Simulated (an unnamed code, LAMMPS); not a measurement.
# Liquid Al2O3 at 3000 K (125 atoms): cheaper and dearer calculations compared, part 3 of 3

Aim: see how far forces, energy, pressure and gap of liquid Al2O3 at 3000 K (125 atoms) move when the settings change, and what each change costs. A setting counts as converged where the r.m.s. difference of forces stays under 1 % of the r.m.s. force.

unnamed code; Kohn-Sham DFT, PBE, PAW (set soft_2), plane waves.

The cell: 50 Al and 75 O. The starting topology of bonds comes from the classical model. Only the Γ point is sampled, in a cell whose shortest periodic width is 12 Å.

So far. Step 8 (Functional HSE06): Forces differ from the reference by 192 meV/Å r.m.s., 6.5 % of their size; the pressure by -5.2 GPa and the gap by +1.4 eV. It took 4.1 min and 23 cycles; the reference's time can't be set against it, since the two runs asked for unlike analyses. Step 9 (Support functions high): Forces differ from the reference by 1.1 meV/Å r.m.s., 0.037 % of their size, well within a tolerance of 1 %; the energy by -4.8 meV/atom.

**10. A changed input**

The input is spoilt on purpose; the run shows how that looks.

This step: Kohn-Sham DFT, PBE, PAW (set soft_2), plane waves (unnamed code).

Input file input.yaml:

```yaml
crystal:
  lattice:
    - [9.20336, 0.0, 0.0]
    - [0.0, 9.20336, 0.0]
    - [0.0, 0.0, 9.20336]
  atoms:
    [... the 125 atom lines of step 3 ...]
kpoints:
  mp_grid: { grid: [1, 1, 1] }
hamiltonian:
  xc: pbe
scf:
  occupations: { method: fermi_dirac, width: 0.05 }
  max_iter: 60
output:
  forces: true
```

Launch:

```sh
dft run input.yaml --threads 8 --pin off --max-ram 15872MiB --backend cpu --events-out ev --progress --plain --runs-dir out
```

Numbers of over 12 decimals in the logs are rounded to 6 here.

Output:

```text
[...]
Crystal: 125 atoms, lattice volume = 779.541 Å³
Basis set: ecut = 420 eV, 15275 PW (Γ), exchange–correlation on 128×128×128 points (8 copies of the dense FFT grid, shifted against one another)
Bands: 425, of which v1, the nominal top of the filled ones, is band 300 counted from 1 (299 counted from 0)
Symmetry: 1 space group operations
[...]
k-points: 1
[...]
SCF iter   1: F=—  HF=-68928.809005 eV  |F-HF|=—  |Δ(HF+E_count)|=         —  Δρ=3.02e-2  dr2=6.35e0  ethr=1.77e-3  ⟨swp⟩=8.0  Hψ=2518  notcnv=0  defer=57
[...]
SCF iter   3: F=—  HF=-68926.855652 eV  |F-HF|=—  |Δ(HF+E_count)|=   2.68e-1  Δρ=4.13e-3  dr2=1.53e-1  ethr=1.90e-4  ⟨swp⟩=3.0  Hψ=540  notcnv=0  defer=42
automatic band count: iteration 3 solves 347 bands in place of 425: the levels show a gap, and the empty bands left out lie too high to hold charge; the band table lists the bands solved (type scf.n_extra_bands for more)
SCF iter   4: F=—  HF=-68926.819490 eV  |F-HF|=—  |Δ(HF+E_count)|=   3.62e-2  Δρ=1.43e-3  dr2=1.38e-2  ethr=2.55e-5  ⟨swp⟩=4.0  Hψ=931  notcnv=0  defer=43
[...]
SCF iter   9: F=-68926.821637 eV  HF=-68926.821637 eV  |F-HF|=1.52e-7  |Δ(HF+E_count)|=   1.65e-6  Δρ=9.06e-6  dr2=4.73e-7  ethr=1.30e-10  ⟨swp⟩=7.0  Hψ=1559  notcnv=0
SCF 1 converged in 9 iterations: F = -68926.821637 eV  dr2 = 4.73e-7
[...]
SCF converged after 9 iterations
Free energy (F): -68926.821637 eV
[...]
Internal energy: -68926.821637 eV  (E = F + TS)
E sigma→0 (E₀):  -68926.821637 eV
Fermi energy:    15.812366 eV
[...]
--- Forces (eV/Å), atoms counted from 1 ---
  atom   1  Al     4.85894633    14.86453228     1.20184857
  atom   2  Al    -0.13283867    12.50397715    -5.10021041
  atom   3  Al     8.54031891   -22.75011326     7.67272629
  atom   4  Al   -19.63094728     4.35129722    15.04190232
  atom   5  Al   -13.21809109    -7.76178776    10.37496371
  atom   6  Al   -38.85426654     3.78840063     6.58835838
  atom   7  Al    -2.99076236    -0.63116711    -7.85331174
  atom   8  Al    -1.67802961     7.38680206   -19.50494460
  atom   9  Al     9.45253834    12.81641705    21.49039821
  atom  10  Al    -6.29183691     7.01028052    14.36506596
  atom  11  Al   -16.30753444    -0.59674156     4.58759872
  atom  12  Al    -0.69816363    28.42686813     6.66145847
  atom  13  Al    -5.60502800    -5.77462986    -7.20691006
  atom  14  Al     9.74345511     3.25816055     8.60213516
[...]
atom 124  O    -17.15393645   -11.89658749    -6.00824251
  atom 125  O      0.08544136    -1.13410786     6.62147630
  max |Σ_I F_I| component: 3.42e-4 eV/Å
```

The job ended after 6.9 s (8 threads of Arm Neoverse V2, shared host; peak memory 1.2 GiB).

The SCF closed, but on a changed input, so its numbers are not taken as the system's.

The fault in the input: a lattice far too small (crystal.lattice = [[9.20336, 0.0, 0.0], [0.0, 9.20336, 0.0], [0.0, 0.0, 9.20336]]). The fix is to restore the lattice.

How far it lies from the reference, the plane-wave single point:

- r.m.s. difference of force components: 13350 meV/Å
- longest difference of force vectors: 54230 meV/Å
- force difference over r.m.s. force: 452.1 %

**11. Cost against change**

Differences are against the plane-wave reference (Kohn-Sham DFT, PBE, PAW (set soft_2), plane waves), whose r.m.s. force component is 2.95 eV/Å. Energies are set beside the reference only for runs with its functional, potentials and electron count. The program adds a Pulay correction for the finite basis to its stress, so pressure follows the cutoff otherwise than in a code without one. Times are for 8 threads of Arm Neoverse V2, shared host. The reference's time includes ELF and grids, which some other runs skip.

| run | Δ force, r.m.s. (meV/Å) | share of r.m.s. force (%) | Δ energy (meV/atom) | Δ pressure (GPa) | Δ gap (eV) | cycles | time | host memory (GiB) |
| --- | --- | --- | --- | --- | --- | --- | --- | --- |
| reference | - | - | - | - | - | 12 | 18 s | 2.0 |
| cutoff 600 eV | 0.853 | 0.0289 | -3.68 | 0.0122 | 7.0e-4 | 12 | 27 s | 3.2 |
| dispersion D3(BJ) | 6.83 | 0.231 | - | -2.23 | 0 | 12 | 17 s | 2.0 |
| cutoff 250 eV | 212 | 7.18 | 1164 | 2.23 | -0.0712 | 13 | 9.9 s | 1.2 |
| functional LDA | 190 | 6.43 | - | -7.74 | -0.0517 | 12 | 16 s | 1.9 |
| functional HSE06 | 192 | 6.49 | - | -5.21 | 1.37 | 23 | 4.1 min | 5.4 |
| support functions high | 1.10 | 0.0373 | -4.77 | 0.0058 | 8.0e-4 | 19 | 9 min | 13 |

**12. What the reference run shows**

The comparisons rest on this run, so its electronic structure is set out here.

Length of the force by element:

| element | coordination | atoms | mean length of the force (eV/Å) | spread | least | most |
| --- | --- | --- | --- | --- | --- | --- |
| Al | all | 50 | 4.69 | 2.87 | 0.817 | 13.1 |
| O | all | 75 | 3.99 | 2.74 | 0.761 | 13.8 |

Löwdin charges by element (they lack the spilled electrons, 0.043 e an atom on average):

| element | coordination | atoms | mean charge (e) | spread | least | most |
| --- | --- | --- | --- | --- | --- | --- |
| Al | all | 50 | 1.34 | 0.035 | 1.26 | 1.45 |
| O | all | 75 | -0.823 | 0.0301 | -0.882 | -0.756 |

Density of states as counts of states in windows of 1 eV (from the Fermi level), total and the larger projections:

| from (eV) | to (eV) | total | O p | Al p | Al s |
| --- | --- | --- | --- | --- | --- |
| -14 | -10 | 0.0 | 0.0 | 0.0 | 0.0 |
| -10 | -9 | 1.7 | 1.3 | 0.1 | 0.2 |
| -9 | -8 | 25.2 | 18.8 | 2.1 | 3.6 |
| -8 | -7 | 40.2 | 30.9 | 4.0 | 4.2 |
| -7 | -6 | 52.8 | 41.9 | 6.2 | 3.2 |
| -6 | -5 | 66.6 | 55.3 | 7.5 | 1.9 |
| -5 | -4 | 70.4 | 61.0 | 6.1 | 1.3 |
| -4 | -3 | 72.8 | 65.4 | 4.4 | 0.9 |
| -3 | -2 | 69.4 | 64.3 | 2.8 | 0.6 |
| -2 | -1 | 36.7 | 34.5 | 1.1 | 0.2 |
| -1 | 0 | 14.4 | 13.4 | 0.5 | 0.1 |
| 0 | 1 | 2.0 | 0.2 | 0.2 | 1.1 |
| 1 | 2 | 8.0 | 1.9 | 2.7 | 2.4 |
| 2 | 3 | 15.8 | 3.4 | 5.5 | 4.5 |
| 3 | 4 | 25.9 | 5.0 | 11.1 | 6.0 |
| 4 | 5 | 29.5 | 5.1 | 14.4 | 5.7 |

Between -22 and -14 eV lie 150 more states.

The levels nearest the highest filled one (over half full), pooled over k-points and spins:

| level less the highest filled one (eV) | occupation |
| --- | --- |
| -0.508 | 2 |
| -0.483 | 2 |
| -0.279 | 2 |
| -0.214 | 2 |
| -0.178 | 2 |
| 0 | 1.99 |
| 0.574 | 0.007 |
| 1.67 | 0 |
| 1.83 | 0 |
| 1.95 | 0 |
| 2.11 | 0 |
| 2.45 | 0 |

Valence density in the bc plane at fractional x = 0.306, with atoms of Al and O within 0.2 Å of it. It is the smooth field of the valence electrons, not physical close to the nuclei.

Values in e/Å³, 13 rows by 16 columns, each cell a mean:
```
4.8 1.3 0.1 0.1 0.1 0.2 0.1 0.3 0.3 0.2 0.1 0.5 0.7 0.2 0.1 1.1
0.4 0.2 0.0 0.0 0.1 0.1 0.4 3.1 3.5 0.4 0.1 0.1 0.1 0.0 0.0 0.1
1.2 1.6 0.2 0.0 0.1 0.1 0.2 1.2 1.3 0.3 1.0 0.7 0.1 0.0 0.0 0.1
2.4 3.4 0.4 0.0 0.0 0.0 0.0 0.0 0.1 0.4 4.1 3.1 0.2 0.0 0.0 0.1
0.3 0.3 0.1 0.1 0.0 0.0 0.0 0.0 0.0 0.2 0.6 0.4 0.1 0.1 0.1 0.1
0.1 0.3 1.0 0.4 0.1 0.1 0.4 0.2 0.1 0.1 0.5 1.7 0.6 0.1 0.1 0.1
0.1 0.8 5.0 2.2 0.2 0.6 2.6 0.9 0.1 0.1 1.0 4.9 1.6 0.2 0.2 0.1
0.1 0.2 0.8 0.4 0.1 0.2 0.5 0.2 0.1 0.1 0.2 0.5 0.4 1.6 1.6 0.2
0.1 0.1 0.1 0.1 0.1 0.0 0.0 0.0 0.0 0.0 0.1 0.1 0.3 2.3 2.4 0.4
0.2 1.4 1.4 0.1 0.0 0.0 0.0 0.0 0.0 0.1 1.3 2.2 0.3 0.2 0.2 0.1
0.2 1.8 2.0 0.2 0.1 0.1 0.0 0.0 0.0 0.1 1.5 2.5 0.4 0.0 0.0 0.0
0.1 0.2 0.2 0.2 1.3 2.1 0.3 0.1 0.1 0.1 0.2 0.3 0.2 0.1 0.0 0.0
2.0 0.7 0.1 0.2 1.2 1.9 0.3 0.1 0.1 0.2 0.2 0.4 0.6 0.2 0.1 0.5
```
Columns run along b (11.5 Å), rows up along c (11.5 Å). Atoms in or near the plane, at fractional coordinates: Al at (0.15, 0.07), Al at (0.03, 0.32), Al at (0.10, 0.62), Al at (0.87, 0.55), O at (0.16, 0.49), O at (0.71, 0.51), O at (0.02, 0.97), O at (0.06, 0.75), O at (0.49, 0.86), O at (0.67, 0.73).

ELF in the bc plane at fractional x = 0.306, with atoms of Al and O within 0.2 Å of it. It is the smooth field of the valence electrons, not physical close to the nuclei.

Ten even steps from '_' (0.00) to '@' (0.84), each cell a mean:
```
++++@@%%--....::--++**++::....::..........::++%%@@%%**..__::##@@
@@@@@@**::____..::::::....==##%%%%**--....::**##%%##==..__::**@@
++++--..________..______..##@@%%%%@@%%==__..------::..______::==
..::::::..______________..##@@##**@@##--..----..________________
##@@@@%%**::____..______..++@@@@@@##--::**%%%%**--__________..==
@@%%##@@%%++..____....____::==**++::..**@@%%@@@@##::________::**
@@@@%%@@@@**--______________________--%%@@++##@@##::________..**
##@@##++++==::______________________::**@@@@@@%%==____::::..__--
----________....____________________..::====--::____..--==--....
::______..++++--..__..--==--..________..::--======::__......::::
....--##@@@@%%**::__--##@@@@##::______::**@@@@@@@@##..______..::
....**@@%%**%%%%==..++@@@@@@@@##::____::##@@****@@@@--______....
__..**@@%%**@@@@++..**@@@@@@@@%%==..__..++@@@@@@@@++::==++==::..
....==##@@@@%%##--__==%%@@%%##**::____..::**@@%%==::++%%@@%%++::
..__::------::....__..--==--::..____......::::....**@@%%%%@@%%++
______....______..::..________....______..______..%%@@%%%%@@@@==
____::****==..__......______..::::..__..==##**--..--##%%@@@@%%::
::++%%@@@@%%++..____________..::::____==%%@@@@@@**....--++++--..
++%%@@%%%%@@##::____________________..**@@@@##@@%%==____........
==##@@@@@@@@**..__::----::__________..++%%@@@@@@%%++..________..
..::++####++..::++%%%%%%**--..______....--++####++--..__________
......________++@@@@@@@@%%++::____..::::....::::::::::..______..
%%##++..____..**@@@@%%@@%%++..__..--++==::..::++####++..____--##
@@@@@@**..__..==##%%@@%%**::______::====::..==%%@@@@**::__..**@@
```
Columns run along b (11.5 Å), rows up along c (11.5 Å). Atoms in or near the plane, at fractional coordinates: Al at (0.15, 0.07), Al at (0.03, 0.32), Al at (0.10, 0.62), Al at (0.87, 0.55), O at (0.16, 0.49), O at (0.71, 0.51), O at (0.02, 0.97), O at (0.06, 0.75), O at (0.49, 0.86), O at (0.67, 0.73).

Mean Löwdin charges: Al +1.34, O -0.82 e (they miss 0.90 % of the electrons, so they add up to more than the cell's charge). The largest share in the top eV of filled states is O p (95 % of the projected weight), and in the lowest eV of empty states Al s (50 % of the projected weight).

**13. Structure statistics**

Bonds and neighbours are counted at the geometry of the runs.

Density 2.78 g/cm³, 12.18 Å³ an atom.

g(r), total and by pair (bins of 0.2 Å):

| r (Å) | total | O-O | O-Al | Al-Al |
| --- | --- | --- | --- | --- |
| 1.40 | 0.14 | 0.00 | 0.30 | 0.00 |
| 1.60 | 1.35 | 0.00 | 2.81 | 0.00 |
| 1.80 | 2.08 | 0.00 | 4.33 | 0.00 |
| 2.00 | 0.67 | 0.00 | 1.40 | 0.00 |
| 2.20 | 0.33 | 0.13 | 0.60 | 0.00 |
| 2.40 | 0.76 | 1.21 | 0.68 | 0.00 |
| 2.60 | 1.08 | 1.85 | 0.55 | 0.97 |
| 2.80 | 1.06 | 1.83 | 0.31 | 1.60 |
| 3.00 | 0.98 | 1.71 | 0.28 | 1.46 |
| 3.20 | 1.20 | 1.50 | 0.68 | 2.08 |
| 3.40 | 1.06 | 0.93 | 0.99 | 1.54 |
| 3.60 | 1.03 | 0.76 | 1.22 | 1.08 |
| 3.80 | 0.89 | 0.61 | 1.04 | 1.07 |
| 4.00 | 0.89 | 0.65 | 1.17 | 0.61 |
| 4.20 | 0.95 | 0.67 | 1.29 | 0.58 |
| 4.40 | 1.11 | 0.78 | 1.42 | 0.90 |
| 4.60 | 1.02 | 0.98 | 1.11 | 0.82 |
| 4.80 | 1.06 | 1.25 | 0.96 | 0.88 |
| 5.00 | 0.99 | 1.11 | 0.90 | 0.95 |
| 5.20 | 0.98 | 1.12 | 0.91 | 0.86 |
| 5.40 | 1.01 | 1.17 | 0.76 | 1.43 |
| 5.60 | 1.02 | 1.15 | 0.90 | 1.10 |

Bonds by pair of elements; cutoffs follow the first minimum of g(r), held within bounds set by covalent radii, and pairs that aren't listed don't count as bonded:

| pair A-B | cutoff (Å) | bonds | mean length (Å) | spread (Å) | shortest (Å) | B about A | A about B |
| --- | --- | --- | --- | --- | --- | --- | --- |
| O-Al | 2.23 | 181 | 1.81 | 0.162 | 1.45 | 2.41 | 3.62 |

The cutoff for O-Al falls short of the minimum of g(r), so counts run low and odd coordinations can be artefacts.

How many atoms have how many bonded neighbours:

| element | mean | 1 | 2 | 3 | 4 | 5 |
| --- | --- | --- | --- | --- | --- | --- |
| Al | 3.62 | 0 | 1 | 20 | 26 | 3 |
| O | 2.41 | 3 | 38 | 34 | 0 | 0 |

Oxygen atoms by the number of network formers (Si, P, Ge, B, Al, As, Ga) bound to them:

| network formers bound to O | O atoms | per cent |
| --- | --- | --- |
| 0 | 0 | 0 |
| 1 | 3 | 4 |
| 2 | 38 | 50.7 |
| 3 | 34 | 45.3 |

Network units: each former by its oxygen neighbours and how many of them bridge to another former:

| former | O neighbours | bridging O | atoms |
| --- | --- | --- | --- |
| Al | 2 | 2 | 1 |
| Al | 3 | 2 | 1 |
| Al | 3 | 3 | 19 |
| Al | 4 | 3 | 1 |
| Al | 4 | 4 | 25 |
| Al | 5 | 4 | 1 |
| Al | 5 | 5 | 2 |

Rings of the network by King's shortest-path rule, up to 12 atoms, one path for each pair of neighbours; H, halogens, alkali and alkaline-earth atoms are left out, and the last column divides by all other atoms, bonded or not:

| ring size (atoms) | rings | per network atom |
| --- | --- | --- |
| 4 | 8 | 0.064 |
| 6 | 9 | 0.072 |
| 8 | 25 | 0.2 |
| 10 | 34 | 0.272 |
| 12 | 33 | 0.264 |

First main peaks of g(r), for some of the pairs, lie near 1.8 Å (O-Al). 51 % of the oxygens bridge two formers (Al) and 4 % are non-bridging; 45 % join three. The commonest Al unit has 4 oxygens, 4 of them shared with other formers (25 of 50 atoms). Rings of 10 atoms are the most common (31 % of those counted); sizes run from 4 to 12, where the search stops.

The surroundings of O105, which bears the longest force, nearest first, numbered as they follow in the input and with coordinates relative to it.

| atom | x | y | z | distance (Å) | bonds | Löwdin charge (e) | Fx | Fy | Fz (eV/Å) |
| --- | --- | --- | --- | --- | --- | --- | --- | --- | --- |
| O105 | 0.00 | 0.00 | 0.00 | 0.00 | 2 | -0.86 | -1.82 | -11.24 | 7.84 |
| Al35 | 0.16 | 1.15 | -0.88 | 1.45 | 4 | 1.39 | -0.02 | 8.30 | -10.09 |
| Al12 | -0.88 | -1.22 | 1.01 | 1.81 | 3 | 1.35 | 2.16 | 7.20 | 1.55 |
| Al5 | 2.32 | -0.22 | -0.37 | 2.36 | 3 | 1.37 | -0.26 | -2.53 | 1.65 |
| O55 | 0.53 | -1.11 | 2.17 | 2.49 | 2 | -0.79 | 1.13 | -0.11 | 1.56 |
| O71 | 1.77 | 0.85 | -1.58 | 2.52 | 3 | -0.85 | 0.61 | -1.77 | 2.02 |
| O60 | -1.35 | 1.61 | -1.53 | 2.60 | 2 | -0.81 | -2.14 | 0.95 | -0.25 |
| O94 | 0.62 | 2.66 | -0.38 | 2.76 | 2 | -0.86 | -1.63 | 2.29 | -1.83 |
| O52 | 2.06 | 1.33 | 1.62 | 2.94 | 2 | -0.83 | -0.06 | 0.74 | -2.27 |
| O51 | -2.98 | -0.34 | 0.70 | 3.08 | 2 | -0.87 | 10.21 | 3.57 | -7.68 |
| O76 | 2.36 | -2.03 | 0.18 | 3.12 | 3 | -0.80 | -1.94 | 1.09 | -0.30 |
| O56 | -1.48 | -2.67 | 0.72 | 3.14 | 3 | -0.84 | -0.99 | -1.40 | -3.96 |
| Al24 | 1.25 | 2.76 | 1.09 | 3.22 | 3 | 1.38 | 0.03 | -4.29 | 0.88 |

The column of bonds counts only the pairs O-Al within 2.23 Å; other neighbours, such as metal atoms beside each other in a compound, aren't counted, and periodic images can show an atom twice.

**14. Results**

| Quantity | Value |
| --- | --- |
| free energy per atom | -556.1319 eV/atom |
| pressure | 7.95 GPa |
| r.m.s. force component | 2.953 eV/Å |
| gap (highest filled to lowest empty level) | 0.5735 eV |
| wall time of the 8 DFT runs | 15 min |

Tightening the reference moves its forces by 0.029 % with a cutoff of 600 eV, within the tolerance. No finished run tests a denser k-mesh on its own, so convergence there is open. Of the other numerical variants, support functions high (0.037 %) stays within 1 % of the reference; cutoff 250 eV (7.2 %) lies over 1 %. Among the changes of functional, dispersion, potentials or spin set against this reference, functional HSE06 moves the forces most, by 192 meV/Å r.m.s. (6.5 %). At 125 atoms the run with support functions high takes roughly 30 times the time of plane waves (whose run also made extra analyses, so the like-for-like ratio is larger), in 19 SCF cycles against 12. In energy the support functions at preset levels lie below plane waves at 420 eV. Their grid holds more waves than that cutoff, so part of the difference is likely the reference's own basis error. The gap changes by +1.37 eV with HSE06.

The highest filled and lowest empty levels differ by 0.574 eV (at Γ alone); a semilocal functional tends to put such gaps too low. In a disordered cell it changes from sample to sample and from frame to frame. 51 % of the oxygens bridge two formers (Al) and 4 % are non-bridging; 45 % join three.

**Limits.** The force components of 3.0 eV/Å r.m.s. come partly from thermal motion and partly from the difference between the classical potential and DFT. The pressure of 7.9 GPa is that of one thermal frame, in which the classical model's bond lengths enter as well as the volume, without the kinetic term.

[Logs are printed without paths, hosts, clocks, repeated set-up lines and the standing remarks that a program may print on its own settings, such as how far it seeks lower states.]

[Hosts, paths, dates, database ids (printed as entryN), source tags and the programs' standing remarks are cut or masked in the printed files.]
